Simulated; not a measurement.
# GeSe2 monolayer (2H): energy less the reference against strain, fitted and tested on a withheld row

System: GeSe2 monolayer (2H), 1 Ge and 2 Se in the cell. From the study “GeSe2 monolayer (2H) under biaxial strain in the plane of the sheet”.

Method: DFT PBE, scalar-relativistic, plane waves, PAW; PAW set soft_1. Settings shared by all rows: cutoff 420 eV, 15×15×1 k-mesh. The starting cell was built on a prototype and not taken from a measurement. Only the zone centre was solved, so an instability at another wavevector cannot show here.

Energies are extrapolated to zero smearing, and E0 is that at rest; imaginary frequencies occur in the series; the cell is clamped and the atoms are relaxed; all runs use 15×15×1 k points and Methfessel-Paxton smearing of 0.2 eV.

Computed values, one withheld:

```csv
strain (%),energy less the reference (meV/atom)
-3,18.27
-2,8.10
-1,2.02
0,0.00
1,1.81
2,7.30
3,?
4,29.02
5,44.46
```

**Question.** Choose a law, fit it, and give the withheld energy less the reference (strain = 3 %).

**Law.** Counted from rest, the energy starts with the square of the strain, and a cubic term holds the first anharmonic part. In symbols, E = c2 x² + c3 x³, x in %, with energy less the reference in meV/atom.

**Fit.** Least squares on 7 rows gives c2 = 1.937 and c3 = -0.03163.

```csv
strain (%),computed,fit,computed − fit
-3,18.27,18.287,-0.017
-2,8.10,8.001,0.099
-1,2.02,1.969,0.051
1,1.81,1.905,-0.095
2,7.30,7.495,-0.195
4,29.02,28.968,0.052
5,44.46,44.471,-0.011
```

The cubic term is negative, so stretching costs less than compression of the same size.

**Prediction.** At strain = 3 % the law predicts 16.579 meV/atom. The computed value is 16.46 meV/atom, 0.119 below the prediction. The row lies between fitted rows, so this is an interpolation. The miss is 1.3 times the rms residual of the fit, 0.095.

Wall times in the study that this comes from, which may hold more runs than are used here (PBE, GeSe2, 3 atoms, k-mesh 15×15×1, cutoff 420 eV), all on 4 threads of Arm Neoverse V1, shared host:

| run | runs | wall time |
| --- | --- | --- |
| cell relaxation | 2 | 42 to 49 s each |
| DFPT phonons | 9 | 1.7 to 2.4 min each |
| relaxation of atoms | 8 | 23 to 27 s each |

[Logs are printed without paths, hosts, clocks, repeated set-up lines and the standing remarks that a program may print on its own settings, such as how far it seeks lower states.]

[Hosts, paths, dates, database ids (printed as entryN), source tags and the programs' standing remarks are cut or masked in the printed files.]
